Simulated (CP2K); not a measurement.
# NEXAFS of oxamide from linear-response TDDFT

Aim: the absorption lines of gas-phase oxamide (C K edge), atom by atom, and how they depend on functional, basis and the core-level correction.

Method: linear-response TDDFT with core-valence separation, all-electron GAPW, in CP2K 2026.2.

## 1. The starting structure

Bond lengths: N1–C2 1.366 Å, C2–O3 1.221 Å, C2–C4 1.546 Å, C4–N5 1.366 Å, C4–O6 1.221 Å, N1–H7 1.014 Å, N1–H8 1.009 Å, N5–H9 1.014 Å, N5–H10 1.009 Å. Angles: N1–C2–O3 124.4°, N1–C2–C4 114.5°, O3–C2–C4 121.2°, C2–N1–H7 119.7°, C2–N1–H8 119.8°, H7–N1–H8 120.5°, C2–C4–N5 114.5°, C2–C4–O6 121.2°, N5–C4–O6 124.4°, C4–N5–H9 119.7°, C4–N5–H10 119.8°, H9–N5–H10 120.5°.

## 2. Relaxing the start structure

The start structure is a rough guess, built from the bonding pattern.

run.inp

```
&GLOBAL
  PROJECT mol
  RUN_TYPE GEO_OPT
  PRINT_LEVEL LOW
  PREFERRED_DIAG_LIBRARY SCALAPACK
&END GLOBAL
&MOTION
  &GEO_OPT
    OPTIMIZER BFGS
    MAX_ITER 60
    MAX_FORCE 6.0E-4
    MAX_DR 6.0E-3
    RMS_DR 3.0E-3
  &END GEO_OPT
&END MOTION
&FORCE_EVAL
  &DFT
    BASIS_SET_FILE_NAME BASIS_MOLOPT_UZH
    POTENTIAL_FILE_NAME POTENTIAL_UZH
    CHARGE 0
    &MGRID
      CUTOFF 320
      REL_CUTOFF 40
    &END MGRID
    &SCF
      EPS_SCF 1.0E-6
      MAX_SCF 60
    &END SCF
    &XC
      &XC_FUNCTIONAL PBE
      &END XC_FUNCTIONAL
    &END XC
  &END DFT
  &SUBSYS
    &CELL
      ABC 13 13 13
      PERIODIC XYZ
    &END CELL
    &TOPOLOGY
      &CENTER_COORDINATES
      &END CENTER_COORDINATES
    &END TOPOLOGY
    &COORD
      N     1.807000   -0.148600   -0.231200
      C     0.566300   -0.465700    0.245600
      O     0.334800   -1.399300    0.998200
      C    -0.566300    0.465700   -0.245600
      N    -1.807000    0.148600    0.231200
      O    -0.334800    1.399300   -0.998200
      H     1.918600    0.644000   -0.853900
      H     2.605400   -0.703800    0.038200
      H    -1.918600   -0.644000    0.853900
      H    -2.605400    0.703800   -0.038200
    &END COORD
    &KIND N
      BASIS_SET TZV2P-MOLOPT-PBE-GTH-q5
      POTENTIAL GTH-PBE-q5
    &END KIND
    &KIND C
      BASIS_SET TZV2P-MOLOPT-PBE-GTH-q4
      POTENTIAL GTH-PBE-q4
    &END KIND
    &KIND O
      BASIS_SET TZV2P-MOLOPT-PBE-GTH-q6
      POTENTIAL GTH-PBE-q6
    &END KIND
    &KIND H
      BASIS_SET TZV2P-MOLOPT-PBE-GTH-q1
      POTENTIAL GTH-PBE-q1
    &END KIND
  &END SUBSYS
&END FORCE_EVAL
```

On the command line:

```console
OMP_NUM_THREADS=2 cp2k.psmp -i run.inp -o run.out
```

Numbers of over 12 decimals in the logs are rounded to 6 here.

What it wrote:

```text
 [... set-up and first SCF ...]
    14 DIIS/Diag.  0.92E-06    1.3     0.00000069       -65.7345559988 -4.53E-12
  *** SCF run converged in    14 steps ***
  Electronic density on regular grids:        -34.0000000229       -0.0000000229
  Core density on regular grids:               33.9999999984       -0.0000000016
  Total charge density on r-space grids:       -0.0000000245
  Total charge density g-space grids:          -0.0000000245
  Overlap energy of the core charge distribution:               1.16026e-06
[...]
Total charge density on r-space grids:        0.0000001173
  Total charge density g-space grids:           0.0000001173
  Overlap energy of the core charge distribution:               9.17703e-07
  Self energy of the core charge distribution:               -165.067004
  Core Hamiltonian energy:                                     48.754528
  Hartree energy:                                              67.560185
  Exchange-correlation energy:                                -16.984910
  Total energy:                                               -65.737200
 ENERGY| Total FORCE_EVAL ( QS ) energy [hartree]            -65.737200
```

Run time: 5.7 min. Hardware: 2 threads of Arm Neoverse V2, shared host; peak memory 1.1 GiB; 9.3 min of CPU time.

The optimisation converged. Bond lengths (Å): N1–C2 1.353, C2–O3 1.238, C2–C4 1.555, C4–N5 1.353, C4–O6 1.238, N–H 1.012 to 1.017.

## 3. C K edge, PBEh(45%), aug-cc-pVDZ

One atom of each bonding pattern is excited: C2 (bonded to C, N and O), counted 2 times.

run.inp

```
&GLOBAL
  PROJECT mol
  RUN_TYPE ENERGY
  PRINT_LEVEL LOW
  PREFERRED_DIAG_LIBRARY SCALAPACK
&END GLOBAL
&FORCE_EVAL
  &DFT
    BASIS_SET_FILE_NAME EMSL_BASIS_SETS
    POTENTIAL_FILE_NAME POTENTIAL
    AUTO_BASIS RI_XAS MEDIUM
    CHARGE 0
    &MGRID
      CUTOFF 300
      REL_CUTOFF 50
      NGRIDS 5
    &END MGRID
    &QS
      METHOD GAPW
    &END QS
    &POISSON
      PERIODIC NONE
      PSOLVER WAVELET
    &END POISSON
    &SCF
      SCF_GUESS ATOMIC
      EPS_SCF 1.0E-07
      MAX_SCF 60
    &END SCF
    &XC
      &XC_FUNCTIONAL
        &HYB_GGA_XC_PBEH
          _BETA 0.45
        &END HYB_GGA_XC_PBEH
      &END XC_FUNCTIONAL
      &HF
        FRACTION 0.45
        &MEMORY
          MAX_MEMORY 3600
        &END MEMORY
      &END HF
    &END XC
    &XAS_TDP
      &DONOR_STATES
        DEFINE_EXCITED BY_INDEX
        ATOM_LIST 2
        STATE_TYPES 1s
        N_SEARCH 6
        LOCALIZE
      &END DONOR_STATES
      TAMM_DANCOFF T
      N_EXCITED 30
      GRID C 150 200
      &KERNEL
        RI_REGION 3
        &XC_FUNCTIONAL
          &HYB_GGA_XC_PBEH
            _BETA 0.45
          &END HYB_GGA_XC_PBEH
        &END XC_FUNCTIONAL
        &EXACT_EXCHANGE
          FRACTION 0.45
        &END EXACT_EXCHANGE
      &END KERNEL
    &END XAS_TDP
    &LOCALIZE
    &END LOCALIZE
  &END DFT
  &SUBSYS
    &CELL
      ABC 14 14 14
      PERIODIC NONE
    &END CELL
    &TOPOLOGY
      &CENTER_COORDINATES
      &END CENTER_COORDINATES
    &END TOPOLOGY
    &COORD
      N     1.766634   -0.095813   -0.266569
      C     0.569600   -0.472420    0.238899
      O     0.361663   -1.435993    0.987120
      C    -0.569600    0.472420   -0.238899
      N    -1.766634    0.095813    0.266569
      O    -0.361663    1.435993   -0.987120
      H     1.790093    0.718300   -0.875050
      H     2.603399   -0.621454   -0.046046
      H    -1.790093   -0.718300    0.875050
      H    -2.603399    0.621454    0.046046
    &END COORD
    &KIND N
      BASIS_SET aug-cc-pVDZ
      POTENTIAL ALL
    &END KIND
    &KIND C
      BASIS_SET aug-cc-pVDZ
      POTENTIAL ALL
    &END KIND
    &KIND O
      BASIS_SET aug-cc-pVDZ
      POTENTIAL ALL
    &END KIND
    &KIND H
      BASIS_SET aug-cc-pVDZ
      POTENTIAL ALL
    &END KIND
  &END SUBSYS
&END FORCE_EVAL
```

What it wrote:

```text
[banner, memory and clock lines left out]
 [... set-up lines ...]
 [... banner ...]
 TOTAL NUMBERS AND MAXIMUM NUMBERS
  Total number of            - Atomic kinds:                                   4
                             - Atoms:                                         10
                             - Shell sets:                                    68
                             - Shells:                                        74
                             - Primitive Cartesian functions:                130
                             - Cartesian basis functions:                    186
                             - Spherical basis functions:                    174
  Maximum angular momentum of the orbital basis functions:                     2
 SCF PARAMETERS         Density guess:                                    ATOMIC
                        max_scf:                                              60
                        max_scf_history:                                       0
                        max_diis:                                              4
                        eps_scf:                                        1.00E-07
                        eps_scf_history:                                0.00E+00
                        eps_diis:                                       1.00E-01
                        eps_eigval:                                     1.00E-05
                        level_shift [a.u.]:                             0.000000
                        Mixing method:                           DIRECT_P_MIXING
                        No outer SCF
 Extrapolation method: initial_guess
 Number of electrons:                                                         46
 Number of occupied orbitals:                                                 23
 Number of molecular orbitals:                                                23
 Number of orbital functions:                                                174
 Number of independent orbital functions:                                    174
 SCF WAVEFUNCTION OPTIMIZATION
  Step     Update method      Time    Convergence         Total energy    Change
     1 P_Mix/Diag. 0.40E+00   12.2     0.32564570      -339.7355580084 -3.40E+02
     2 P_Mix/Diag. 0.40E+00    3.3     0.20936281      -338.9698656482  7.66E-01
     3 P_Mix/Diag. 0.40E+00    3.2     0.11774305      -338.6297065052  3.40E-01
     4 P_Mix/Diag. 0.40E+00    3.1     0.07180855      -338.4715382099  1.58E-01
     5 DIIS/Diag.  0.53E-02    3.1     0.05236044      -338.3938013212  7.77E-02
     6 DIIS/Diag.  0.80E-02    3.1     0.01783394      -338.3025821908  9.12E-02
     7 DIIS/Diag.  0.21E-01    3.1     0.02988796      -338.3014043337  1.18E-03
     8 DIIS/Diag.  0.43E-03    3.1     0.00208428      -338.3028212043 -1.42E-03
     9 DIIS/Diag.  0.48E-03    3.1     0.00090042      -338.3028224273 -1.22E-06
    10 DIIS/Diag.  0.71E-04    3.1     0.00005000      -338.3028232146 -7.87E-07
    11 DIIS/Diag.  0.81E-04    3.2     0.00004748      -338.3028232275 -1.29E-08
    12 DIIS/Diag.  0.46E-04    3.2     0.00002519      -338.3028232309 -3.37E-09
    13 DIIS/Diag.  0.14E-04    3.1     0.00000813      -338.3028232323 -1.47E-09
    14 DIIS/Diag.  0.40E-05    3.2     0.00000216      -338.3028232326 -2.80E-10
    15 DIIS/Diag.  0.38E-05    3.2     0.00000134      -338.3028232326 -1.50E-11
    16 DIIS/Diag.  0.64E-06    3.1     0.00000017      -338.3028232326 -9.72E-12
    17 DIIS/Diag.  0.25E-06    3.1     0.00000015      -338.3028232326 -4.55E-13
    18 DIIS/Diag.  0.83E-07    3.1     0.00000005      -338.3028232326 -3.98E-13
  *** SCF run converged in    18 steps ***
  Electronic density on regular grids:        -34.8252144798       11.1747855202
  Core density on regular grids:               46.0000000000       -0.0000000000
  Hard and soft densities (Lebedev):         -208.4843006962     -197.3095147138
  Total Rho_soft + Rho1_hard - Rho1_soft      -46.0000004622
  Total charge density (r-space):              -0.0000004622
  Total Rho_soft + Rho0_soft (g-space):        -0.0000005377
  Overlap energy of the core charge distribution:               3.18848e-06
  Self energy of the core charge distribution:               -305.286783
  Core Hamiltonian energy:                                    -40.480356
  Hartree energy:                                             101.019150
  Exchange-correlation energy:                                -10.334228
  Hartree-Fock Exchange energy:                               -18.637699
  GAPW| Exc from hard and soft atomic rho1:                   -13.984606
  GAPW| local Eh = 1 center integrals:                        -50.598304
  Total energy:                                              -338.302823
  !===========================================================================!
  !                              XAS TDP                                      !
  !    Starting TDDFPT driven X-rays absorption spectroscopy calculations     !
  !===========================================================================!
  # Create and initialize the XAS_TDP environment
 LOCALIZE| The spread relative to a set of orbitals is computed
 LOCALIZE| Orbitals to be localized: Those with index between          1 and        6
 LOCALIZE| Spread defined by the Berry phase operator
 LOCALIZE| Optimal unitary transformation generated by Jacobi algorithm
  XAS_TDP| Reference calculation: Restricted Closed-Shell Kohn-Sham
  XAS_TDP| Tamm-Dancoff Approximation (TDA): On
  XAS_TDP| Transition Dipole Representation: VELOCITY
  XAS_TDP| EPS_PGF_XAS: 1.0E-05 (= EPS_PGF_ORB)
  XAS_TDP| EPS_FILTER: 1.0E-10
  XAS_TDP| Radial Grid(s) Info: Kind,  na,  nr
                                   C, 150, 200
  XAS_TDP| RI Region's Radius:  3.00 Ang
  XAS_TDP| XC Kernel Functional(s) used for the kernel:
 [... set-up lines ...]
  XAS_TDP| Exact Exchange Kernel: Yes
  EXACT_EXCHANGE| Scale: 0.450
  EXACT_EXCHANGE| Potential : Coulomb
  EXACT_EXCHANGE| EPS_SCREENING: 1.0E-08
  XAS_TDP| Overlap matrix occupation:  1.00
  # Localizing core orbitals for better identification
    Spread Functional     sum_in -w_i ln(|z_in|^2)    sum_in w_i(1-|z_in|^2)
                          sum_in w_i(1-|z_in|^2)/n
    Initial Spread (Berry) :                54.4998552869       43.4385656783
                                             7.2397609464
    Localization by iterative Jacobi rotation
    Localization  for spin   1 converged in      2 iterations
    Spread Functional     sum_in -w_i ln(|z_in|^2)    sum_in w_i(1-|z_in|^2)
                          sum_in w_i(1-|z_in|^2)/n
    Total Spread (Berry) :                   0.4455734524        0.4452432990
                                             0.0742072165
  # Diagonalize localized MOs wrt the KS matrix in the subspace of each excited
    atom for better donor state identification.
  # Assign the relevant subset of the    6  lowest energy MOs to excited atoms
                    Associated    Associated        Distance to   MO spread (Ang^2)
  Spin  MO index    atom index     atom kind    MO center (Ang)   -w_i ln(|z_ij|^2)
     1         5             2             C          7.744E-05           2.755E-02
  # Integrating the xc kernel on the atomic grids ...
      Excited atom, natoms in RI_REGION:
                 2                    9
  # Computing the RI 3-center Coulomb integrals ...
  # Computing the RI 3-center Exchange integrals for batch    1(/   1) of 1 atoms of kind: C
  # Start of calculations for donor state of type 1s for atom   2 of kind C
    The following localized MO(s) have been associated with the donor state(s)
    based on the overlap with the components of a minimal STO basis:
                                             Spin   MO index     overlap(sum)
                                                1          5          1.00045
    The next best overlap for spin 1 is 0.00000 for MO with index    1
    Mulliken population analysis retricted to the associated MO(s) yields:
                                                  Spin  MO index     charge
                                                     1         5      1.001
    Calculations done:
    First singlet XAS excitation energy (eV):                282.882206
  !===========================================================================!
  !     End of TDDFPT driven X-rays absorption spectroscopy calculations      !
  !===========================================================================!
 ENERGY| Total FORCE_EVAL ( QS ) energy [hartree]           -338.302823
```

Elapsed: 73 s, on 2 threads; peak memory 2 GiB; 2 min of CPU time.

174 basis functions. The leading line of an atom is its first one with 35 % of the strongest within 2.5 eV of its lowest line over the strength cut. The first lines with a strength over 0.0015, states within 0.01 eV together:

```
                              atom  energy (eV)  states  strength, one atom
C2 (bonded to C, N and O), 2 alike       282.88       1              0.0619
                                         287.69       1              0.0018
                                         287.97       1              0.0210
                                         288.19       1              0.0037
                                         288.93       1              0.0030
                                         289.62       1              0.0017
                                         290.20       1              0.0042
```

On this uncorrected scale the thresholds (GW2X ionisation energy less its shift, from the run below) lie at C2 289.6 eV; lines above them are discretised continuum.

Broadened with Gaussians of full width 0.5 eV, alike atoms added (oscillator strength per eV; rows of zeros left out):

```
E (eV)    sum
282.25  0.003
282.50  0.047
282.75  0.191
283.00  0.198
283.25  0.053
283.50  0.004
287.25  0.001
287.50  0.012
287.75  0.055
288.00  0.089
288.25  0.046
288.50  0.010
288.75  0.009
289.00  0.012
289.25  0.007
289.50  0.007
289.75  0.007
290.00  0.015
290.25  0.043
290.50  0.082
290.75  0.087
291.00  0.048
291.25  0.039
291.50  0.039
291.75  0.025
292.00  0.028
292.25  0.064
292.50  0.064
292.75  0.034
293.00  0.019
293.25  0.035
293.50  0.053
293.75  0.058
294.00  0.049
294.25  0.015
294.50  0.006
294.75  0.011
```

## 4. GW2X correction, C K edge

Changed: GW2X switched on. The orbitals of the earlier run with this functional and basis are copied in, so most of the SCF is skipped.

run.inp, as its differences from that of step 3:

```diff
@@ -25,3 +25,3 @@
     &SCF
-      SCF_GUESS ATOMIC
+      SCF_GUESS RESTART
       EPS_SCF 1.0E-07
@@ -64,2 +64,4 @@
       &END KERNEL
+      &GW2X
+      &END GW2X
     &END XAS_TDP
```

What it wrote:

```text
 [... SCF ...]
 Total energy:                                              -338.302823
 [...]
  # Start of calculations for donor state of type 1s for atom   2 of kind C
    The following localized MO(s) have been associated with the donor state(s)
    based on the overlap with the components of a minimal STO basis:
                                             Spin   MO index     overlap(sum)
                                                1          5          1.00045
    The next best overlap for spin 1 is 0.00000 for MO with index    1
    Mulliken population analysis retricted to the associated MO(s) yields:
                                                  Spin  MO index     charge
                                                     1         5      1.001
    - GW2X correction for donor MO with spin  1 and MO index    5:
                             iteration                convergence (eV)
                                     1                       11.346130
                                     2                        1.244961
                                     3                        0.007359
      Final GW2X shift for this donor MO (eV):   6.495673
    Calculations done:
    First singlet XAS excitation energy (eV):                289.377879
    Ionization potentials for XPS (GW2X):                    296.051461
  !===========================================================================!
  !     End of TDDFPT driven X-rays absorption spectroscopy calculations      !
  !===========================================================================!
 ENERGY| Total FORCE_EVAL ( QS ) energy [hartree]           -336.763399
```

It took 21 s on 2 threads; peak memory 2 GiB; 34 s of CPU time.

The closing ENERGY line (-336.763 Ha) differs from the SCF total energy (-338.303 Ha); it is printed after the GW2X step and isn't used here.

Against PBEh(45%) in aug-cc-pVDZ, the leading line moves by +6.50 eV, to 289.38 eV.

```
atom  GW2X shift (eV)  core ionisation energy (eV)  leading line (eV)  term value (eV)
  C2             6.50                       296.05             289.38             6.67
```

## 5. Another functional, C K edge

Changed: functional from PBEh(45%) to PBEh(60%).

run.inp, as its differences from that of step 3:

```diff
@@ -32,3 +32,3 @@
         &HYB_GGA_XC_PBEH
-          _BETA 0.45
+          _BETA 0.60
         &END HYB_GGA_XC_PBEH
@@ -36,3 +36,3 @@
       &HF
-        FRACTION 0.45
+        FRACTION 0.6
         &MEMORY
@@ -57,3 +57,3 @@
           &HYB_GGA_XC_PBEH
-            _BETA 0.45
+            _BETA 0.60
           &END HYB_GGA_XC_PBEH
@@ -61,3 +61,3 @@
         &EXACT_EXCHANGE
-          FRACTION 0.45
+          FRACTION 0.6
         &END EXACT_EXCHANGE
```

What it wrote:

```text
 [... SCF ...]
 Total energy:                                              -338.309469
 [...]
  # Start of calculations for donor state of type 1s for atom   2 of kind C
    The following localized MO(s) have been associated with the donor state(s)
    based on the overlap with the components of a minimal STO basis:
                                             Spin   MO index     overlap(sum)
                                                1          5          1.00025
    The next best overlap for spin 1 is 0.00000 for MO with index    1
    Mulliken population analysis retricted to the associated MO(s) yields:
                                                  Spin  MO index     charge
                                                     1         5      1.001
    Calculations done:
    First singlet XAS excitation energy (eV):                286.597523
  !===========================================================================!
  !     End of TDDFPT driven X-rays absorption spectroscopy calculations      !
  !===========================================================================!
 ENERGY| Total FORCE_EVAL ( QS ) energy [hartree]           -338.309469
```

Elapsed: 70 s, on 2 threads; peak memory 2 GiB; 1.9 min of CPU time.

Against PBEh(45%) in aug-cc-pVDZ, the leading line moves by +3.72 eV, to 286.60 eV; the strength of C2's goes from 0.0619 to 0.0745. The next line of C2 over the strength cut lies 6.31 eV higher, against 4.81.

(Continued in part 2 of 2.)

[Banner, clock and machine lines of the logs are left out without a mark of their own.]

[Logs are printed without paths, hosts, clocks, repeated set-up lines and the standing remarks that a program may print on its own settings, such as how far it seeks lower states.]

[Hosts, paths, dates, database ids (printed as entryN), source tags and the programs' standing remarks are cut or masked in the printed files.]
